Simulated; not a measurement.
## Rh(111) / 4.5 Å vacuum / Rh(111): how long must the leads be?

Aim: the cost and the error of short leads in a biased run of Rh(111) / 4.5 Å vacuum / Rh(111).

Calculated with an electronic-structure code; plane-wave DFT, PBE, PAW files; density and current solved under bias between two reservoirs (Landauer), atoms on ideal sites; PAW set soft_1.

### 1. The structure

The cell holds 20 atoms: 20 Rh. Cell: a = 2.689 Å, b = 2.689 Å, c = 58.023 Å, α = 90.0°, β = 90.0°, γ = 120.0°. It derives from Rh. Regions: left lead, 10 atoms (10 Rh); right lead, 10 atoms (10 Rh). Vacuum lies along c.

### 2. Leads of 19.8 Å

The density is solved on a 8×8 mesh with one point along the slab's normal, since vacuum closes the cell; the transmission takes a finer 24×24 mesh, because tunnelling weighs small parts of the zone. The current is taken at 300 K, and the energy step of 0.036 eV resolves that Fermi function; the density is filled with the wider smearing of 0.1 eV, which the coarser mesh needs. The outer part of each lead acts as a reservoir. Here each lead spans 19.8 Å between its outer planes; longer leads screen the junction better and cost more bands and plane waves.

input.yaml

```yaml
crystal:
  lattice:
    - [2.6891977995, 0.0, 0.0]
    - [-1.3445988998, 2.3289136102, 0.0]
    - [0.0, 0.0, 58.0229745576]
  atoms:
    - { symbol: Rh, position: [0.0, 0.0, 0.1206418674] }
    - { symbol: Rh, position: [0.3333333333, 0.6666666667, 0.1584841329] }
    - { symbol: Rh, position: [0.6666666667, 0.3333333333, 0.1963263984] }
    - { symbol: Rh, position: [0.0, 0.0, 0.2341686639] }
    - { symbol: Rh, position: [0.3333333333, 0.6666666667, 0.2720109294] }
    - { symbol: Rh, position: [0.6666666667, 0.3333333333, 0.3098531949] }
    - { symbol: Rh, position: [0.0, 0.0, 0.3476954604] }
    - { symbol: Rh, position: [0.3333333333, 0.6666666667, 0.3855377259] }
    - { symbol: Rh, position: [0.6666666667, 0.3333333333, 0.4233799914] }
    - { symbol: Rh, position: [0.0, 0.0, 0.4612222569] }
    - { symbol: Rh, position: [0.6666666667, 0.3333333333, 0.5387777431] }
    - { symbol: Rh, position: [0.0, 0.0, 0.5766200086] }
    - { symbol: Rh, position: [0.3333333333, 0.6666666667, 0.6144622741] }
    - { symbol: Rh, position: [0.6666666667, 0.3333333333, 0.6523045396] }
    - { symbol: Rh, position: [0.0, 0.0, 0.6901468051] }
    - { symbol: Rh, position: [0.3333333333, 0.6666666667, 0.7279890706] }
    - { symbol: Rh, position: [0.6666666667, 0.3333333333, 0.7658313361] }
    - { symbol: Rh, position: [0.0, 0.0, 0.8036736016] }
    - { symbol: Rh, position: [0.3333333333, 0.6666666667, 0.8415158671] }
    - { symbol: Rh, position: [0.6666666667, 0.3333333333, 0.8793581326] }
kpoints:
  mp_grid: { grid: [8, 8, 1] }
hamiltonian:
  xc: pbe
  pseudopotentials: { kind: paw, paw: { folder: soft_1 } }
scf:
  occupations: { method: fermi_dirac, width: 0.1 }
  max_iter: 80
output:
  current_voltage:
    leads: [[4, 5], [14, 15]]
    bias: [0.5]
    kmesh: [24, 24]
    de: 0.036
    electrode_ends: [9, 10]
  write_potential: true
  write_density: true
  volumetric_format: npy
```

Launch:

```console
$ dft run input.yaml --threads 4 --pin off --max-ram 15360MiB --backend cpu --events-out ev --progress --plain --runs-dir out
```

Numbers of over 12 decimals in the logs are rounded to 6 here.

Log:

```text
Engine: dft, aarch64-unknown-linux-gnu
Pseudopotentials: kind: paw
Pseudopotential: Rh, paw, valence charge 17, recommended cutoff 420 eV (normal), soft_1/Rh.paw
Functional definition: PBE
  parameter kappa = 0.804
  parameter beta = 0.066725
  exchange = pbe_x(kappa = kappa, mu = beta*pi^2/3)
  correlation = pbe_c(beta = beta)
Crystal: 20 atoms, lattice volume = 363.393 Å³
Basis set: ecut = 420 eV, 7219 PW (Γ)
Bands: 204, of which v1, the nominal top of the filled ones, is band 170 counted from 1 (169 counted from 0)
Symmetry: 12 space group operations
Space group: P-3m1 (ITA 164), of the structure as read, at distance tolerance 7.1e-5 Å
k-points: 10 of 64
Non-local potential: Rh, projectors of the file, l = 0: 3, l = 1: 2, l = 2: 2, l = 3: 1
PAW form: soft (Blöchl's): semilocal exchange-correlation on the pseudo side does not see the compensation charge
PAW one-centre angular grid: Rh, 590 points (default); XC on 64 Gauss nodes
Initial density: superposition of atomic densities (neutral atoms: chi_scale 0, normalization atom)
Initial wavefunctions: pseudopotential atomic-orbital guess
Functional: x = pbe(κ = 0.804, μ = 0.219515), c = pbe(β = 0.066725)
SCF iter   1: F=—  HF=-128064.804047 eV  |F-HF|=—  |Δ(HF+E_count)|=         —  Δρ=9.30e-2  dr2=3.52e1  ethr=3.10e-3  ⟨swp⟩=6.1  Hψ=6952  notcnv=0  defer=25
preconditioner: auto → LDOS  [metal: Δε(μ)=0.005 eV  Ē_g=6.054 eV  σ=0.100 eV  W_gap=0.01  n_scr=54 (ndim 8)  ℏωp=26.1 eV  f_vac=0.215  D(μ)=31.05/eV (n_scr^D=390)  β→1.0]
SCF iter   2: F=—  HF=-128068.462656 eV  |F-HF|=—  |Δ(HF+E_count)|=    3.66e0  Δρ=1.10e-1  dr2=4.19e1  ethr=3.10e-3  ⟨swp⟩=3.0  Hψ=5244  notcnv=0  defer=60
SCF iter   3: F=—  HF=-128055.972604 eV  |F-HF|=—  |Δ(HF+E_count)|=    1.25e1  Δρ=1.39e-2  dr2=5.11e-1  ethr=3.10e-3  ⟨swp⟩=2.1  Hψ=4190  notcnv=0  defer=92
SCF iter   4: F=—  HF=-128055.834043 eV  |F-HF|=—  |Δ(HF+E_count)|=   1.39e-1  Δρ=3.07e-3  dr2=1.23e-1  ethr=1.50e-4  ⟨swp⟩=3.2  Hψ=4698  notcnv=0  defer=91
SCF iter   5: F=—  HF=-128055.816427 eV  |F-HF|=—  |Δ(HF+E_count)|=   1.76e-2  Δρ=1.05e-3  dr2=4.62e-3  ethr=3.62e-5  ⟨swp⟩=2.2  Hψ=2914  notcnv=0  defer=91
SCF iter   6: F=—  HF=-128055.815967 eV  |F-HF|=—  |Δ(HF+E_count)|=   4.60e-4  Δρ=3.14e-4  dr2=9.60e-4  ethr=1.36e-6  ⟨swp⟩=3.0  Hψ=3930  notcnv=0  defer=91
SCF iter   7: F=—  HF=-128055.816138 eV  |F-HF|=—  |Δ(HF+E_count)|=   1.71e-4  Δρ=1.81e-4  dr2=2.32e-4  ethr=2.82e-7  ⟨swp⟩=2.0  Hψ=2913  notcnv=0  defer=91
SCF iter   8: F=—  HF=-128055.816150 eV  |F-HF|=—  |Δ(HF+E_count)|=   1.14e-5  Δρ=3.89e-5  dr2=2.15e-5  ethr=6.82e-8  ⟨swp⟩=2.5  Hψ=3264  notcnv=0  defer=91
SCF iter   9: F=—  HF=-128055.815924 eV  |F-HF|=—  |Δ(HF+E_count)|=   2.26e-4  Δρ=1.56e-5  dr2=2.56e-6  ethr=6.32e-9  ⟨swp⟩=2.0  Hψ=2904  notcnv=0  defer=91
SCF iter  10: F=—  HF=-128055.815924 eV  |F-HF|=—  |Δ(HF+E_count)|=   3.83e-7  Δρ=7.68e-6  dr2=3.02e-7  ethr=7.54e-10  ⟨swp⟩=2.1  Hψ=2975  notcnv=0  defer=91
SCF iter  11: F=-128055.815924 eV  HF=-128055.815924 eV  |F-HF|=1.41e-8  |Δ(HF+E_count)|=   1.39e-8  Δρ=2.38e-6  dr2=3.05e-8  ethr=2.94e-11  ⟨swp⟩=11.2  Hψ=6099  notcnv=0
SCF 1 converged in 11 iterations: F = -128055.815924 eV  dr2 = 3.05e-8
  greatest PAW one-centre occupation: 1.000 electrons in one spin orbital (limit 2), on the Rh atom at site 17 (counted from 0), in its partial waves of l = 0
bias +0 V, iteration  1: dr2 3.82e-2 eV, mean Fermi level 15.7228 eV
bias +0 V, iteration  2: dr2 3.05e-3 eV, mean Fermi level 15.7244 eV
bias +0 V, iteration  3: dr2 2.53e-4 eV, mean Fermi level 15.7227 eV
bias +0 V, iteration  4: dr2 2.52e-5 eV, mean Fermi level 15.7242 eV
bias +0 V, iteration  5: dr2 6.89e-6 eV, mean Fermi level 15.7250 eV
bias +0 V, iteration  6: dr2 7.83e-7 eV, mean Fermi level 15.7253 eV
bias +0 V, iteration  7: dr2 5.43e-8 eV, mean Fermi level 15.7254 eV
bias +0.5 V, iteration  1: dr2 1.42e3 eV, mean Fermi level 15.7146 eV
bias +0.5 V, iteration  2: dr2 3.28e2 eV, mean Fermi level 15.7323 eV
bias +0.5 V, iteration  3: dr2 3.98e0 eV, mean Fermi level 15.7201 eV
bias +0.5 V, iteration  4: dr2 5.60e-2 eV, mean Fermi level 15.7245 eV
bias +0.5 V, iteration  5: dr2 2.25e-3 eV, mean Fermi level 15.7261 eV
bias +0.5 V, iteration  6: dr2 1.23e-4 eV, mean Fermi level 15.7262 eV
bias +0.5 V, iteration  7: dr2 1.94e-4 eV, mean Fermi level 15.7262 eV
bias +0.5 V, iteration  8: dr2 4.57e-6 eV, mean Fermi level 15.7261 eV
bias +0.5 V, iteration  9: dr2 4.09e-6 eV, mean Fermi level 15.7262 eV
bias +0.5 V, iteration 10: dr2 7.34e-8 eV, mean Fermi level 15.7262 eV
transmission: 230 of 2257 steps passed
transmission: 452 of 2257 steps passed
[...]
transmission: 2257 of 2257 steps passed
WARN: The output density's exchange-correlation potential varies sharply where the density is thin. Do not read a vacuum level from v_tot or v_xc, or from such a field of the output density. On a cell that repeats whose density bears no net charge and no dipole along the vacuum's axis use v_es (v_loc + v_h of the components); under efield.dipole_correction with no amplitude use v_es + v_field, which holds any externa [...]
SCF converged after 11 iterations
Free energy (F): -128055.815924 eV
Harris-Foulkes:  -128055.815924 eV  (|F-HF|=1.41e-8)
Internal energy: -128054.725019 eV  (E = F + TS)
E sigma→0 (E₀):  -128055.270471 eV
Entropy (-TS):   -1.090906 eV (-54.545 meV/atom)
Fermi energy:    15.721734 eV
--- Per-component energies (eV) ---
  E_band       = -3938.583924
  E_kinetic    = 10742.715941
  E_local      = -598062.853743  (includes V_loc(G=0)·N_el)
  E_nonlocal   = 5969.022244
  E_hartree    = 294126.769967
  E_xc         = -4032.339953
  E_vxc        = -5059.635667  (∫ρ·V_xc dr)
  E_paw        = -72068.113386  (= ΣΔE_a)
  E_vpaw       = -5781.307249  (= ΣTr[D̂ρ^β])
  E_aug_tail   = 0.001666  (compensation charges beyond the density's cutoff)
  E_ewald      = 235270.072246
  E_smearing   = -1.090906  (= −TS)
  E_closure    = -0.000000  (closes the sum)
  Σ components = -128055.815924   (vs F -128055.815924, Δ=0.00e0)
--- Band table (eV; the first three rows and the last of 10) ---
  k-point 0: bands = [... 166 lower, 14.7028, 14.7484, 14.7611, 14.7611, 14.7613, 14.7613, 14.9558, 14.9558, ... 30 higher]
  k-point 1: bands = [... 166 lower, 14.4468, 14.5775, 14.6149, 14.6770, 14.6773, 14.7257, 14.7829, 14.8794, ... 30 higher]
  k-point 2: bands = [... 166 lower, 14.6604, 14.6700, 14.8232, 14.8235, 14.9666, 14.9674, 15.0311, 15.1150, ... 30 higher]
  k-point 9: bands = [... 166 lower, 15.8519, 15.8604, 15.8928, 15.8953, 16.0287, 16.0311, 16.1024, 16.1053, ... 30 higher]
--- Current–voltage curve ---
  leads      : [4, 5] from 7.00 to 26.76 and [14, 15] from 31.26 to 51.02 Å, reservoirs outside 19.58 and 38.45
  electrodes : end at 26.76 and 31.26 Å
  density    : 214 bands, filled at a thermal energy of 1.000e-1 eV; current at 300 K
  bias (V)   current (A)   every other point   every other energy   edges, levels   drop (V)   electrons moved   misfit (meV)   iterations
        +0      0.0000e0            0.0000e0             0.0000e0        0.0000e0     +0.000            0.00e0           27.3   7
      +0.5     6.4007e-6           6.7663e-6            6.4078e-6       1.9989e-8     +0.474           7.91e-3           27.9   10
  At 0 V the conductance is 1.3875e-5 S, 2.2154e14 S/m².
```

Wall time 3.1 min (4 threads of Arm Neoverse V2, shared host); peak memory 2.4 GiB; 11 min of CPU time.

In the SCF lines HF is the Harris–Foulkes energy and dr2 the Hartree energy of the density residual, in eV; the loop may stop once dr2 is under the threshold and the program's other checks hold. Hψ counts applications of the Hamiltonian.

The run finished; it serves as a test, and its numbers are not taken as the result.

### 3. Leads of 24.1 Å

Here each lead spans 24.1 Å between its outer planes; longer leads screen the junction better and cost more bands and plane waves.

System of this step: Rh(111) / 4.5 Å vacuum / Rh(111). The cell holds 24 atoms: 24 Rh. Cell: a = 2.689 Å, b = 2.689 Å, c = 66.806 Å, α = 90.0°, β = 90.0°, γ = 120.0°. It derives from Rh. Regions: left lead, 12 atoms (12 Rh); right lead, 12 atoms (12 Rh). Vacuum lies along c.

input.yaml

```yaml
crystal:
  lattice:
    - [2.6891977995, 0.0, 0.0]
    - [-1.3445988998, 2.3289136102, 0.0]
    - [0.0, 0.0, 66.8058577926]
  atoms:
    - { symbol: Rh, position: [0.0, 0.0, 0.1047812307] }
    - { symbol: Rh, position: [0.3333333333, 0.6666666667, 0.1376484206] }
    - { symbol: Rh, position: [0.6666666667, 0.3333333333, 0.1705156104] }
    - { symbol: Rh, position: [0.0, 0.0, 0.2033828002] }
    - { symbol: Rh, position: [0.3333333333, 0.6666666667, 0.23624999] }
    - { symbol: Rh, position: [0.6666666667, 0.3333333333, 0.2691171798] }
    - { symbol: Rh, position: [0.0, 0.0, 0.3019843696] }
    - { symbol: Rh, position: [0.3333333333, 0.6666666667, 0.3348515594] }
    - { symbol: Rh, position: [0.6666666667, 0.3333333333, 0.3677187492] }
    - { symbol: Rh, position: [0.0, 0.0, 0.4005859391] }
    - { symbol: Rh, position: [0.3333333333, 0.6666666667, 0.4334531289] }
    - { symbol: Rh, position: [0.6666666667, 0.3333333333, 0.4663203187] }
    - { symbol: Rh, position: [0.3333333333, 0.6666666667, 0.5336796813] }
    - { symbol: Rh, position: [0.6666666667, 0.3333333333, 0.5665468711] }
    - { symbol: Rh, position: [0.0, 0.0, 0.5994140609] }
    - { symbol: Rh, position: [0.3333333333, 0.6666666667, 0.6322812508] }
    - { symbol: Rh, position: [0.6666666667, 0.3333333333, 0.6651484406] }
    - { symbol: Rh, position: [0.0, 0.0, 0.6980156304] }
    - { symbol: Rh, position: [0.3333333333, 0.6666666667, 0.7308828202] }
    - { symbol: Rh, position: [0.6666666667, 0.3333333333, 0.76375001] }
    - { symbol: Rh, position: [0.0, 0.0, 0.7966171998] }
    - { symbol: Rh, position: [0.3333333333, 0.6666666667, 0.8294843896] }
    - { symbol: Rh, position: [0.6666666667, 0.3333333333, 0.8623515794] }
    - { symbol: Rh, position: [0.0, 0.0, 0.8952187693] }
kpoints:
  mp_grid: { grid: [8, 8, 1] }
hamiltonian:
  xc: pbe
  pseudopotentials: { kind: paw, paw: { folder: soft_1 } }
scf:
  occupations: { method: fermi_dirac, width: 0.1 }
  max_iter: 80
output:
  current_voltage:
    leads: [[5, 6], [17, 18]]
    bias: [0.5]
    kmesh: [24, 24]
    de: 0.036
    electrode_ends: [11, 12]
  write_potential: true
  write_density: true
  volumetric_format: npy
```

Log:

```text
[...]
Crystal: 24 atoms, lattice volume = 418.399 Å³
Basis set: ecut = 420 eV, 8293 PW (Γ)
Bands: 245, of which v1, the nominal top of the filled ones, is band 204 counted from 1 (203 counted from 0)
Symmetry: 12 space group operations
[...]
k-points: 10 of 64
[...]
SCF iter   1: F=—  HF=-153678.441534 eV  |F-HF|=—  |Δ(HF+E_count)|=         —  Δρ=9.54e-2  dr2=4.38e1  ethr=3.10e-3  ⟨swp⟩=5.9  Hψ=8244  notcnv=0  defer=42
[...]
SCF iter  12: F=-153667.584905 eV  HF=-153667.584906 eV  |F-HF|=4.73e-8  |Δ(HF+E_count)|=   5.03e-9  Δρ=1.00e-6  dr2=5.05e-8  ethr=2.45e-11  ⟨swp⟩=3.0  Hψ=4452  notcnv=0
SCF 1 converged in 12 iterations: F = -153667.584905 eV  dr2 = 5.05e-8
[...]
bias +0 V, iteration  1: dr2 4.48e-2 eV, mean Fermi level 16.6060 eV
bias +0 V, iteration  2: dr2 2.86e-3 eV, mean Fermi level 16.6060 eV
bias +0 V, iteration  3: dr2 5.86e-4 eV, mean Fermi level 16.6047 eV
bias +0 V, iteration  4: dr2 2.55e-5 eV, mean Fermi level 16.6067 eV
bias +0 V, iteration  5: dr2 6.12e-6 eV, mean Fermi level 16.6077 eV
bias +0 V, iteration  6: dr2 7.55e-7 eV, mean Fermi level 16.6080 eV
bias +0 V, iteration  7: dr2 1.09e-7 eV, mean Fermi level 16.6081 eV
bias +0 V, iteration  8: dr2 6.59e-9 eV, mean Fermi level 16.6081 eV
bias +0.5 V, iteration  1: dr2 2.24e3 eV, mean Fermi level 16.5979 eV
bias +0.5 V, iteration  2: dr2 5.26e2 eV, mean Fermi level 16.6148 eV
bias +0.5 V, iteration  3: dr2 3.00e-1 eV, mean Fermi level 16.6030 eV
bias +0.5 V, iteration  4: dr2 8.01e-2 eV, mean Fermi level 16.6075 eV
bias +0.5 V, iteration  5: dr2 7.66e-3 eV, mean Fermi level 16.6084 eV
bias +0.5 V, iteration  6: dr2 1.52e-4 eV, mean Fermi level 16.6086 eV
bias +0.5 V, iteration  7: dr2 5.25e-5 eV, mean Fermi level 16.6086 eV
bias +0.5 V, iteration  8: dr2 1.03e-5 eV, mean Fermi level 16.6086 eV
bias +0.5 V, iteration  9: dr2 1.60e-6 eV, mean Fermi level 16.6085 eV
bias +0.5 V, iteration 10: dr2 2.28e-6 eV, mean Fermi level 16.6085 eV
bias +0.5 V, iteration 11: dr2 1.37e-7 eV, mean Fermi level 16.6085 eV
bias +0.5 V, iteration 12: dr2 5.43e-9 eV, mean Fermi level 16.6085 eV
transmission: 254 of 2501 steps passed
transmission: 503 of 2501 steps passed
[...]
transmission: 2501 of 2501 steps passed
[...]
SCF converged after 12 iterations
Free energy (F): -153667.584905 eV
[...]
Internal energy: -153666.303586 eV  (E = F + TS)
E sigma→0 (E₀):  -153666.944246 eV
Entropy (-TS):   -1.281320 eV (-53.388 meV/atom)
Fermi energy:    16.604935 eV
[...]
--- Band table (eV; the first three rows and the last of 10) ---
  k-point 0: bands = [... 200 lower, 15.5855, 15.5855, 15.6583, 15.6583, 15.6585, 15.6585, 15.8117, 15.8296, ... 37 higher]
  k-point 1: bands = [... 200 lower, 15.4215, 15.4429, 15.4432, 15.5285, 15.5598, 15.6395, 15.6398, 15.6657, ... 37 higher]
  k-point 2: bands = [... 200 lower, 15.6336, 15.6337, 15.6499, 15.7157, 15.7688, 15.7692, 15.8956, 15.8964, ... 37 higher]
  k-point 9: bands = [... 200 lower, 16.7568, 16.7575, 16.8051, 16.8094, 16.9302, 16.9313, 16.9435, 16.9460, ... 37 higher]
--- Current–voltage curve ---
[...]
electrodes : end at 31.15 and 35.65 Å
  density    : 256 bands, filled at a thermal energy of 1.000e-1 eV; current at 300 K
[...]
At 0 V the conductance is 1.3884e-5 S, 2.2168e14 S/m².
```

It took 4.2 min on 4 threads; peak memory 3.2 GiB.

Numbers from this step:

```yaml
free_energy: -153667.5849 eV
energy_at_zero_smearing: -153666.9442 eV
fermi_energy: 16.60 eV
conductance_at_0_v: 2.22e14 S/m²
conductance_at_0_v_per_cell: 0.1792 G₀
current_at_0p5_v: 6.41e-6 A
voltage_drop_at_0p5_v: 0.4740 V
cell_area: 6.263 Å²
i_v_at_the_lowest_positive_bias_per_cell: 0.1654 G₀
```

Cell area 6.263 Å². The current through one cell, I by bias:

| bias (V) | current through one cell, I (μA) |
| --- | --- |
| 0.000 | 0 |
| 0.500 | 6.41 |

Curves for up to five of the biases; the window between the two Fermi levels is ±V/2. The transmission per spin, zone mean by energy, zero at the mean Fermi level; read off at these points:

| energy (eV) | 0 V | 0.5 V |
| --- | --- | --- |
| -0.540 | - | 0.154 |
| -0.504 | - | 0.156 |
| -0.468 | - | 0.152 |
| -0.432 | - | 0.157 |
| -0.396 | - | 0.160 |
| -0.360 | - | 0.178 |
| -0.324 | - | 0.170 |
| -0.288 | 0.187 | 0.168 |
| -0.252 | 0.196 | 0.171 |
| -0.216 | 0.209 | 0.167 |
| -0.180 | 0.195 | 0.175 |
| -0.144 | 0.184 | 0.188 |
| -0.108 | 0.177 | 0.172 |
| -0.072 | 0.181 | 0.167 |
| -0.036 | 0.171 | 0.170 |
| 0.000 | 0.180 | 0.171 |
| 0.036 | 0.181 | 0.167 |
| 0.072 | 0.180 | 0.165 |
| 0.108 | 0.179 | 0.154 |
| 0.144 | 0.177 | 0.156 |
| 0.180 | 0.180 | 0.153 |
| 0.216 | 0.176 | 0.149 |
| 0.252 | 0.170 | 0.150 |
| 0.288 | 0.167 | 0.155 |
| 0.324 | - | 0.145 |
| 0.360 | - | 0.138 |
| 0.396 | - | 0.137 |
| 0.432 | - | 0.134 |
| 0.468 | - | 0.131 |
| 0.504 | - | 0.130 |
| 0.540 | - | 0.129 |

Open channels of the leads at 0 V, zone mean against energy, zero at the Fermi level:

| energy (eV) | channels left | channels right |
| --- | --- | --- |
| -0.288 | 1.71 | 1.71 |
| -0.252 | 1.64 | 1.64 |
| -0.216 | 1.73 | 1.73 |
| -0.180 | 1.77 | 1.77 |
| -0.144 | 1.75 | 1.75 |
| -0.108 | 1.74 | 1.74 |
| -0.072 | 1.71 | 1.71 |
| -0.036 | 1.72 | 1.72 |
| 0.000 | 1.76 | 1.76 |
| 0.036 | 1.79 | 1.79 |
| 0.072 | 1.81 | 1.81 |
| 0.108 | 1.88 | 1.88 |
| 0.144 | 1.89 | 1.89 |
| 0.180 | 1.90 | 1.90 |
| 0.216 | 1.89 | 1.89 |
| 0.252 | 1.90 | 1.90 |
| 0.288 | 1.92 | 1.92 |

The Hartree potential energy less that at 0 V, planar mean, 0.5 V by z:

z (Å), Hartree potential energy less that at 0 V, planar mean, 0.5 V (eV) and a bar from the least value:
```
        0     -0.003 ###############
        2      0.091 ####################
        4      0.184 ##########################
        6      0.250 ##############################
        8      0.250 ##############################
       10      0.249 ##############################
       12      0.247 ##############################
       14      0.246 ##############################
       16      0.246 ##############################
       18      0.248 ##############################
       20      0.244 ##############################
       22      0.240 #############################
       24      0.237 #############################
       26      0.233 #############################
       28      0.233 #############################
       30      0.231 #############################
       32      0.225 ############################
       34     -0.127 #######
       36     -0.237 #
       38     -0.245 
       40     -0.242 
       42     -0.242 
       44     -0.237 #
       46     -0.235 #
       48     -0.235 #
       50     -0.238 #
       52     -0.242 
       54     -0.245 
       56     -0.248 
       58     -0.250 
       60     -0.249 
       62     -0.221 ##
       64     -0.134 #######
       66     -0.041 #############
```

The biased cycles converged, and the potential of a lead differs from one period to the next by at most 27 meV, within some hundredths of an eV as wanted.

(Continued in part 2 of 2.)

[Logs are printed without paths, hosts, clocks, repeated set-up lines and the standing remarks that a program may print on its own settings, such as how far it seeks lower states.]

[Hosts, paths, dates, database ids (printed as entryN), source tags and the programs' standing remarks are cut or masked in the printed files.]
